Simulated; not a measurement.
The density of states against energy computed for W(110)-(2x1)-Cl, hollow site.

Level of theory: plane-wave DFT, PBE, built-in PAW; Tersoff-Hamann images. Settings: cutoff 420 eV, 12×24×1 k-mesh, Fermi-Dirac occupations, smearing width 0.05 eV, surface W(110)-(2x1)-Cl, hollow site, biases (-0.05, -0.4, -1.2, 0.05, 0.4, 1.2) V, heights (3, 5) Å. This run has no spin polarisation although its electron count is odd. The program's warnings: xc potential rough in thin density. The in-plane cell was held at the value typed in, not relaxed. Spin-orbit coupling is left out, which matters for the bands of elements this heavy.

The density of states has structure finer than the step of the table below, so its rows give means over 0.25 eV, whole bins alone (the curve runs from -5 to 3.19 eV). Peaks (eV: height): -3.330: 15.2, -2.950: 14.3, 2.400: 14.5, 2.650: 14.0, 2.870: 16.3, 3.030: 17.1, 3.120: 17.3.

Density of states against energy, zero at the Fermi level; means over each step:

energy (eV), density of states (states/eV a cell) and a bar from the least value:
```
    -4.75        6.7 ######
    -4.50        9.7 ###############
    -4.25        7.7 #########
    -4.00        6.4 #####
    -3.75        6.1 ####
    -3.50        5.9 ####
    -3.25       11.1 ####################
    -3.00       11.9 ######################
    -2.75       10.1 #################
    -2.50       12.0 #######################
    -2.25        9.1 ##############
    -2.00       11.4 #####################
    -1.75        9.6 ###############
    -1.50       10.6 ##################
    -1.25        7.5 #########
    -1.00        5.4 ##
    -0.75        4.8 
    -0.50        5.9 ####
    -0.25        5.9 ####
     0.00        5.4 ##
     0.25        5.8 ###
     0.50        6.7 ######
     0.75        7.2 ########
     1.00        8.0 ##########
     1.25        9.0 #############
     1.50        9.4 ###############
     1.75        9.1 ##############
     2.00        9.3 ##############
     2.25       11.1 ####################
     2.50       12.1 #######################
     2.75       13.0 ##########################
     3.00       14.3 ##############################
```

Describe the result.

The most distinct maxima of the density of states lie at -3.33, 2.40, 2.87, 3.03 and 3.12 eV, the highest at 3.12 eV. An odd count of 119 valence electrons without spin polarisation leaves states at the Fermi level.

Wall times in the study that this comes from, which may hold more runs than are used here (PBE, W8Cl, 9 atoms, cutoff 420 eV), all on 4 threads of Arm Neoverse N1, shared host:

| run | k-mesh | wall time |
| --- | --- | --- |
| relaxation of atoms | 6×11×1 | 4.9 min |
| SCF and DOS | 12×24×1 | 5.3 min |
| SCF (altered settings) | 3×6×1 | 19 s |
| SCF (altered settings) | 12×24×1 | 28 min |

[Logs are printed without paths, hosts, clocks, repeated set-up lines and the standing remarks that a program may print on its own settings, such as how far it seeks lower states.]

[Hosts, paths, dates, database ids (printed as entryN), source tags and the programs' standing remarks are cut or masked in the printed files.]
